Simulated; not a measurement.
Records of electronic-structure calculations.

```
Surface bands of Mg(0001), 11 layers
1.0
     3.21000    0.00000    0.00000
     1.60500    2.77994    0.00000
     0.00000    0.00000   44.06520
Mg
11
Direct
  0.00000 0.00000 0.20469
  0.66667 0.66667 0.26410
  0.00000 0.00000 0.32297
  0.66667 0.66667 0.38170
  0.00000 0.00000 0.44085
  0.66667 0.66667 0.50000
  0.00000 0.00000 0.55915
  0.66667 0.66667 0.61830
  0.00000 0.00000 0.67703
  0.66667 0.66667 0.73590
  0.00000 0.00000 0.79531
# method: plane-wave DFT, PBE, built-in PAW
# program: unnamed code
# settings of one run: cutoff 420 eV, 18×18×1 k-mesh, smearing width 0.05 eV, surface Mg(0001), 11 layers
# cost: 3 runs, 2 min in all on 4 threads of Arm Neoverse V1, shared host (the runs of this entry)
# notes: The program’s warnings: xc potential rough in thin density. The in-plane lattice is held at a typed value, so part of the relaxation answers the strain against the functional’s own lattice constant. Image-potential states are missing at this level, since the potential falls off too fast in the vacuum.
# work function: 3.70 eV
# surface-weighted level nearest the Fermi level at the zone centre: -1.35 eV
# surface-weighted level nearest the Fermi level at K: 8.0e-4 eV
```

[Logs are printed without paths, hosts, clocks, repeated set-up lines and the standing remarks that a program may print on its own settings, such as how far it seeks lower states.]

[Hosts, paths, dates, database ids (printed as entryN), source tags and the programs' standing remarks are cut or masked in the printed files.]

[Maps of the electrostatic potential energy from the program leave out the sawtooth potential of an applied field or a dipole correction, so their vacuum need not be flat; planar profiles and work functions include it.]
